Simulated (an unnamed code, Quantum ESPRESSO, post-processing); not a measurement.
# Gate doping of 1T-HgBrI, 1 layer, part 4 of 8

Aim: where the induced charge goes and how the bands change when 1T-HgBrI, 1 layer is doped by a gate.

Quantum ESPRESSO 7.5; plane-wave DFT, PBE, GBRV ultrasoft pseudopotentials; geometry by the unnamed code with PAW datasets.

So far. Step 3 (Ground state: neutral sheet, no gate): The run needed 16 iterations to bring the estimated error under 1e-07 Ry. Step 6 (Band structure: neutral sheet, no gate): Along this path the valence top lies at Γ and the conduction bottom at M.

## (7) SCF with pw.x: charge -0.0443 e against a gate

gate = .true. adds a charged plate at zgate that balances tot_charge; a barrier (block_1 to block_2, block_height) keeps the electrons off it, and dipfield leaves the far side free of field. Negative tot_charge adds electrons. The total energies that the log prints beside a gate are not used here.

Input file g1.in:

```
&control
  prefix = 'g1'
  outdir = './out'
  pseudo_dir = './pseudo'
  calculation = 'scf'
  tprnfor = .true.
  tefield = .true.
  dipfield = .true.
  gate = .true.
/
&system
  ibrav = 0
  nat = 3
  ntyp = 3
  ecutwfc = 40
  ecutrho = 200
  occupations = 'smearing'
  smearing = 'fd'
  degauss = 0.004
  edir = 3
  emaxpos = 0.219567
  eopreg = 0.01
  eamp = 0.0
  zgate = 0.231567
  block = .true.
  block_1 = 0.151716
  block_2 = 0.311417
  block_height = 2.0
  tot_charge = -0.0443
  nbnd = 19
/
&electrons
  conv_thr = 1e-07
  mixing_beta = 0.4
  electron_maxstep = 120
  mixing_mode = 'local-TF'
  startingpot = 'file'
/
ATOMIC_SPECIES
  I   126.9045  i_pbe_v1.uspp.F.UPF
  Hg  200.5920  hg_pbe_v1.uspp.F.UPF
  Br  79.9040  br_pbe_v1.4.uspp.F.UPF
CELL_PARAMETERS angstrom
  4.26680245090131 0.00000000000000 0.00000000000000
  -2.13340122545065 3.69515931541024 0.00000000000000
  0.00000000000000 0.00000000000000 25.04679076850000
ATOMIC_POSITIONS crystal
  I   0.666666666667 0.333333333333 0.434598354141
  Hg  -0.000000000000 -0.000000000000 0.505115192171
  Br  0.333333333333 0.666666666667 0.566682667688
K_POINTS automatic
  12 12 1 0 0 0
```

Run with:

```bash
> cp -r out/g0.save out/g1.save
> OMP_NUM_THREADS=1 mpirun -n 4 pw.x -nk 4 -in g1.in > g1.out
```

Output:

```text
[banner, memory and clock lines left out]
Program PWSCF v.7.5 starts
[citation notice left out]

[...]
Message from routine setup:
[...]
bravais-lattice index     =            0
     lattice parameter (alat)  =       8.0631  a.u.
     unit-cell volume          =    2664.9213 (a.u.)^3
     number of atoms/cell      =            3
     number of atomic types    =            3
     number of electrons       =        26.04
     number of Kohn-Sham states=           19
     kinetic-energy cutoff     =      40.0000  Ry
     charge density cutoff     =     200.0000  Ry
     scf convergence threshold =      1.0E-07
     mixing beta               =       0.4000
     number of iterations used =            8  local-TF  mixing
     Exchange-correlation=  SLA  PW   PBX  PBC
                           (   1   4   3   4   0   0   0)

[...]
PseudoPot. # 1 for I  read from file:
     ./pseudo/i_pbe_v1.uspp.F.UPF
     Pseudo is Ultrasoft + core correction, Zval =  7.0
     Generated by new atomic code, or converted to UPF format
     Using radial grid of  893 points,  6 beta functions with:
                l(1) =   0
                l(2) =   0
                l(3) =   1
                l(4) =   1
                l(5) =   2
                l(6) =   2
     Q(r) pseudized with  8 coefficients,  rinner =    1.500   1.500   1.500
                                                       1.500   1.500

     PseudoPot. # 2 for Hg read from file:
     ./pseudo/hg_pbe_v1.uspp.F.UPF
     Pseudo is Ultrasoft + core correction, Zval = 12.0
     Generated by new atomic code, or converted to UPF format
     Using radial grid of  985 points,  6 beta functions with:
                l(1) =   0
                l(2) =   0
                l(3) =   1
                l(4) =   1
                l(5) =   2
                l(6) =   2
     Q(r) pseudized with  8 coefficients,  rinner =    2.000   2.000   2.000
                                                       2.000   2.000

     PseudoPot. # 3 for Br read from file:
     ./pseudo/br_pbe_v1.4.uspp.F.UPF
     Pseudo is Ultrasoft + core correction, Zval =  7.0
     Generated by new atomic code, or converted to UPF format
     Using radial grid of  879 points,  6 beta functions with:
                l(1) =   0
                l(2) =   0
                l(3) =   1
                l(4) =   1
                l(5) =   2
                l(6) =   2
     Q(r) pseudized with  8 coefficients,  rinner =    1.100   1.100   1.100
                                                       1.100   1.100

     atomic species   valence    mass     pseudopotential
     I                 7.00   126.90450     I ( 1.00)
     Hg               12.00   200.59200     Hg( 1.00)
     Br                7.00    79.90400     Br( 1.00)

      6 Sym. Ops. (no inversion) found

                                    s                        frac. trans.

      isym =  1     identity

 cryst.   s( 1) = (     1          0          0      )
                  (     0          1          0      )
                  (     0          0          1      )

 cart.    s( 1) = (  1.0000000 -0.0000000  0.0000000 )
                  (  0.0000000  1.0000000  0.0000000 )
                  (  0.0000000  0.0000000  1.0000000 )

      isym =  2     120 deg rotation - cryst. axis [0,0,1]

 cryst.   s( 2) = (     0          1          0      )
                  (    -1         -1          0      )
                  (     0          0          1      )

 cart.    s( 2) = ( -0.5000000 -0.8660254  0.0000000 )
                  (  0.8660254 -0.5000000  0.0000000 )
                  (  0.0000000  0.0000000  1.0000000 )

      isym =  3     120 deg rotation - cryst. axis [0,0,-1]

 cryst.   s( 3) = (    -1         -1          0      )
                  (     1          0          0      )
                  (     0          0          1      )

 cart.    s( 3) = ( -0.5000000  0.8660254  0.0000000 )
                  ( -0.8660254 -0.5000000  0.0000000 )
                  (  0.0000000  0.0000000  1.0000000 )

      isym =  4     inv. 180 deg rotation - cart. axis [1,0,0]

 cryst.   s( 4) = (    -1          0          0      )
                  (     1          1          0      )
                  (     0          0          1      )

 cart.    s( 4) = ( -1.0000000  0.0000000  0.0000000 )
                  (  0.0000000  1.0000000  0.0000000 )
                  (  0.0000000  0.0000000  1.0000000 )

      isym =  5     inv. 180 deg rotation - cryst. axis [0,1,0]

 cryst.   s( 5) = (     1          1          0      )
                  (     0         -1          0      )
                  (     0          0          1      )

 cart.    s( 5) = (  0.5000000  0.8660254  0.0000000 )
                  (  0.8660254 -0.5000000  0.0000000 )
                  (  0.0000000  0.0000000  1.0000000 )

      isym =  6     inv. 180 deg rotation - cryst. axis [1,1,0]

 cryst.   s( 6) = (     0         -1          0      )
                  (    -1          0          0      )
                  (     0          0          1      )

 cart.    s( 6) = (  0.5000000 -0.8660254  0.0000000 )
                  ( -0.8660254 -0.5000000  0.0000000 )
                  (  0.0000000  0.0000000  1.0000000 )

[...]
number of k points=    19  Fermi-Dirac smearing, width (Ry)=  0.0040
[...]
Dense  grid:   127065 G-vectors     FFT dimensions: (  40,  40, 216)

     Smooth grid:    91031 G-vectors     FFT dimensions: (  36,  36, 192)

[...]
negative rho (up, down):  6.456E-03 0.000E+00

[...]
Dipole               -0.3765 Ry au,         -0.9570 Debye
[...]
total energy              =    -222.38117367 Ry
     estimated scf accuracy    <       0.00013234 Ry

     iteration #  6     ecut=    40.00 Ry     beta= 0.40
[...]
[...]
------------------
[...]
negative rho (up, down):  3.773E-03 0.000E+00

[...]
Dipole               -0.3738 Ry au,         -0.9500 Debye
[...]
total energy              =    -222.38110403 Ry
     estimated scf accuracy    <       0.00007637 Ry

[...]
iteration # 11     ecut=    40.00 Ry     beta= 0.40
[...]
[...]
------------------
[...]
negative rho (up, down):  4.702E-04 0.000E+00

[...]
Dipole               -0.4335 Ry au,         -1.1019 Debye
[...]
total energy              =    -222.38103290 Ry
     estimated scf accuracy    <       0.00000091 Ry

     iteration # 12     ecut=    40.00 Ry     beta= 0.40
[...]
[...]
------------------
[...]
negative rho (up, down):  1.907E-04 0.000E+00

[...]
Dipole               -0.4341 Ry au,         -1.1033 Debye
[...]
total energy              =    -222.38103307 Ry
     estimated scf accuracy    <       0.00000032 Ry

     iteration # 13     ecut=    40.00 Ry     beta= 0.40
[...]
[...]
------------------
[...]
negative rho (up, down):  1.868E-04 0.000E+00

[...]
Dipole               -0.4346 Ry au,         -1.1047 Debye
[...]
total energy              =    -222.38103314 Ry
     estimated scf accuracy    <       0.00000011 Ry

     iteration # 14     ecut=    40.00 Ry     beta= 0.40
[...]
[...]
------------------
[...]
negative rho (up, down):  1.693E-04 0.000E+00

[...]
Dipole               -0.4348 Ry au,         -1.1052 Debye
[...]
End of self-consistent calculation

          k = 0.0000 0.0000 0.0000 ( 11393 PWs)   bands (ev):

   -17.5170 -15.5169  -9.5823  -9.5823  -9.4135  -9.1717  -9.1717  -7.3488
    -4.8138  -4.6522  -4.6522  -3.7234  -3.7234  -2.0744   0.8387   2.4328
     2.8515   3.0053   3.0053

     occupation numbers
     1.0000   1.0000   1.0000   1.0000   1.0000   1.0000   1.0000   1.0000
     1.0000   1.0000   1.0000   1.0000   1.0000   0.3262   0.0000   0.0000
     0.0000   0.0000   0.0000

          k = 0.0000 0.0962 0.0000 ( 11322 PWs)   bands (ev):

   -17.5046 -15.4972  -9.5712  -9.5695  -9.3937  -9.1789  -9.1726  -7.3753
    -4.8338  -4.7679  -4.6950  -3.9492  -3.7531  -1.9111   1.0928   2.3971
     2.6719   2.9652   3.1088

     occupation numbers
     1.0000   1.0000   1.0000   1.0000   1.0000   1.0000   1.0000   1.0000
     1.0000   1.0000   1.0000   1.0000   1.0000   0.0235   0.0000   0.0000
     0.0000   0.0000   0.0000

[...]
the Fermi energy is    -2.1139 ev

!    total energy              =    -222.38103317 Ry
     estimated scf accuracy    <       0.00000002 Ry
     smearing contrib. (-TS)   =      -0.00049803 Ry
     internal energy E=F+TS    =    -222.38053514 Ry

     The total energy is F=E-TS. E is the sum of the following terms:
     one-electron contribution =    -818.16341020 Ry
     hartree contribution      =     418.73338650 Ry
     xc contribution           =    -113.56354987 Ry
     ewald contribution        =     292.98464439 Ry
     electric field correction =       0.00089147 Ry
     gate field correction     =      -2.37249743 Ry

     convergence has been achieved in  14 iterations

     negative rho (up, down):  1.693E-04 0.000E+00

     Forces acting on atoms (cartesian axes, Ry/au):

     atom    1 type  1   force =     0.00000000    0.00000000   -0.00323920
     atom    2 type  2   force =     0.00000000    0.00000000    0.00286806
     atom    3 type  3   force =     0.00000000    0.00000000    0.00037114
     The non-local contrib.  to forces
     atom    1 type  1   force =     0.00000000   -0.00000000    0.08974599
     atom    2 type  2   force =     0.00000000   -0.00000000    0.03178112
     atom    3 type  3   force =     0.00000000    0.00000000    0.02334040
     The ionic contribution  to forces
     atom    1 type  1   force =    -0.00000000    0.00000000  -21.70089033
     atom    2 type  2   force =    -0.00000000    0.00000000    0.57690613
     atom    3 type  3   force =     0.00000000   -0.00000000   21.12398420
     The local contribution  to forces
     atom    1 type  1   force =    -0.00000000    0.00000000   21.55223268
     atom    2 type  2   force =     0.00000000    0.00000000   -0.70545684
     atom    3 type  3   force =     0.00000000   -0.00000000  -21.21432033
     The core correction contribution to forces
     atom    1 type  1   force =     0.00000000   -0.00000000   -0.01376119
     atom    2 type  2   force =    -0.00000000    0.00000000   -0.00281366
     atom    3 type  3   force =    -0.00000000    0.00000000    0.01661284
     The Hubbard contrib.    to forces
     atom    1 type  1   force =     0.00000000    0.00000000    0.00000000
     atom    2 type  2   force =     0.00000000    0.00000000    0.00000000
     atom    3 type  3   force =     0.00000000    0.00000000    0.00000000
     The SCF correction term to forces
     atom    1 type  1   force =     0.00000000   -0.00000000    0.00011117
     atom    2 type  2   force =    -0.00000000   -0.00000000   -0.00000301
     atom    3 type  3   force =    -0.00000000   -0.00000000   -0.00028495

     Gate contribution to forces:
     atom    1 type  1   force =     0.00000000   -0.00000000    0.04110728
     atom    2 type  2   force =     0.00000000   -0.00000000    0.05373623
     atom    3 type  3   force =     0.00000000   -0.00000000    0.02282378

     Total force =     0.004342     Total SCF correction =     0.000306

[...]
```

Numbers from this step:

* Fermi energy: -2.114 eV

The run needed 14 iterations to bring the estimated error under 1e-07 Ry.

## (8) Density by pp.x

Input file g1.rho.in:

```
&inputpp
  prefix = 'g1'
  outdir = './out'
  filplot = 'g1.rho.dat'
  plot_num = 0
/
```

Run with:

```bash
> OMP_NUM_THREADS=1 mpirun -n 4 pp.x -in g1.rho.in > g1.rho.out
```

Numbers from this step:

* electrons by integration: 26.04 e

The density integrates to 26.044 electrons, as the 26.04 of the input ask.

## (9) Potential by pp.x

The potential should show the barrier, the kink at the plate, the step of the dipole correction and a flat far side.

Input file g1.pot.in:

```
&inputpp
  prefix = 'g1'
  outdir = './out'
  filplot = 'g1.pot.dat'
  plot_num = 11
/
```

Run with:

```bash
> OMP_NUM_THREADS=1 mpirun -n 4 pp.x -in g1.pot.in > g1.pot.out
```

Output:

```text
[banner, memory and clock lines left out]
Program POST-PROC v.7.5 starts
[citation notice left out]

[...]
./out/g1.save/

[...]
negative rho (up, down):  1.693E-04 0.000E+00

     Adding external electric field

     Computed dipole along edir(3) :
        Dipole               -0.4348 Ry au,         -1.1052 Debye
        Dipole field         -0.0021 Ry au,

        Potential amp.        0.1921 Ry
        Total length         46.8583 bohr

     Calling punch_plot, plot_num =  11

     Adding external electric field

     Computed dipole along edir(3) :
        Dipole               -0.4348 Ry au,         -1.1052 Debye
        Dipole field         -0.0021 Ry au,

        Potential amp.        0.1921 Ry
        Total length         46.8583 bohr

     Writing data to file  g1.pot.dat
     Message from routine chdens:
     namelist plot not found or invalid, exiting
```

Electrostatic potential energy of an electron, with the sawtooth; zero at the Fermi level. Table of potential energy, planar mean by z:

z (Å), potential energy, planar mean (eV) and a bar from the least value:
```
        0        5.1 ###########
        1        5.1 ###########
        2        5.1 ###########
        3        5.1 ###########
        4       26.4 ##########################
        5       32.3 ##############################
        6       29.8 ############################
        7       30.3 #############################
        8        3.6 ##########
        9        3.9 ##########
       10        0.5 ########
       11      -11.2 
       12       -3.1 ######
       13       -4.7 ####
       14        4.3 ###########
       15        2.2 #########
       16        5.0 ###########
       17        5.1 ###########
       18        5.1 ###########
       19        5.1 ###########
       20        5.1 ###########
       21        5.1 ###########
       22        5.1 ###########
       23        5.1 ###########
       24        5.1 ###########
```

## (10) Induced charge

Table of planar mean by z:

```csv
z (Å),planar mean (e/Å³)
5,-8.1e-8
6,-1.5e-6
7,-2.5e-5
8,-4.5e-5
9,7.6e-4
10,0.00178
11,2.8e-4
12,-1.2e-4
13,2.1e-4
14,7.1e-5
15,-3.7e-5
16,-5.0e-6
17,3.0e-7
18,9.8e-8
```

Table of running integral, electrons below z by z:

```
z (Å)  running integral, electrons below z (e/Å²)
    5                                     -3.3e-8
    6                                     -6.0e-7
    7                                     -1.0e-5
    8                                     -7.6e-5
    9                                      2.2e-4
   10                                     0.00179
   11                                     0.00265
   12                                     0.00267
   13                                     0.00268
   14                                     0.00280
   15                                     0.00283
   16                                     0.00281
   17                                     0.00281
   18                                     0.00281
   19                                     0.00281
   20                                     0.00281
   21                                     0.00281
   22                                     0.00281
   23                                     0.00281
   24                                     0.00281
```

[end of part 4 of 8]

[Logs are printed without paths, hosts, clocks, repeated set-up lines and the standing remarks that a program may print on its own settings, such as how far it seeks lower states.]

[Hosts, paths, dates, database ids (printed as entryN), source tags and the programs' standing remarks are cut or masked in the printed files.]

[Maps of the electrostatic potential energy from the unnamed code leave out the sawtooth potential of an applied field or a dipole correction, so their vacuum need not be flat; planar profiles and work functions include it.]
